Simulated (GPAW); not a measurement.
## Work function of 1T-PbCl2 monolayer at several levels

The cell holds 3 atoms: 2 Cl and 1 Pb. Cell: a = 4.386 Å, b = 4.386 Å, c = 20.984 Å, α = 90.0°, β = 90.0°, γ = 120.0°. Vacuum lies along c.

```yaml
method: GPAW, PAW setups; slab in vacuum (and 2 further levels or steps)
program: GPAW 26.7.0
settings_of_one_run: mode pw, cutoff 400 eV, PBE, k mesh (9, 9), fermi-dirac smearing, smearing width 0.05 eV, nbands 200, dipole on, probe 6.8 Å, vac 9 Å
cost: 10 runs, 25 min in all on 1 thread of Arm Neoverse V1, shared host (the runs of this entry)
notes: Work functions of a gapped slab move with the place of the Fermi level in the gap; over the runs without a planted fault the highest filled level on the mesh lies 7.01 (lcao) to 7.72 eV (vdW-DF2) under the upper vacuum level. The layer’s cell and atoms come from the relaxation; spin-orbit coupling and temperature are left out.
work_function_both_faces_fermi_level_placed_in_the_gap_by_the_smearing: 5.43 eV
ionisation_energy_from_the_upper_face_highest_filled_level_on_the_mesh: 7.33 eV
electron_affinity_from_the_upper_face_lowest_empty_kohn_sham_level_on_the_mesh: 4.30 eV
dipole_along_the_normal: 3.3e-4 e Å
```

With plane waves and PBE the ionisation energy from the upper face is 7.33 eV and the Kohn-Sham electron affinity 4.30 eV. The levels nearest the Fermi level on the mesh lie 3.04 eV apart, so the slab is gapped there: the smearing puts the Fermi level inside the gap, and from either face the ionisation energy is the work function plus 1.9 eV. Both are Kohn-Sham levels on the mesh, and semilocal gaps are too small, so the affinity tends to come out too large and the ionisation energy too small.

[Logs are printed without paths, hosts, clocks, repeated set-up lines and the standing remarks that a program may print on its own settings, such as how far it seeks lower states.]

[Hosts, paths, dates, database ids (printed as entryN), source tags and the programs' standing remarks are cut or masked in the printed files.]
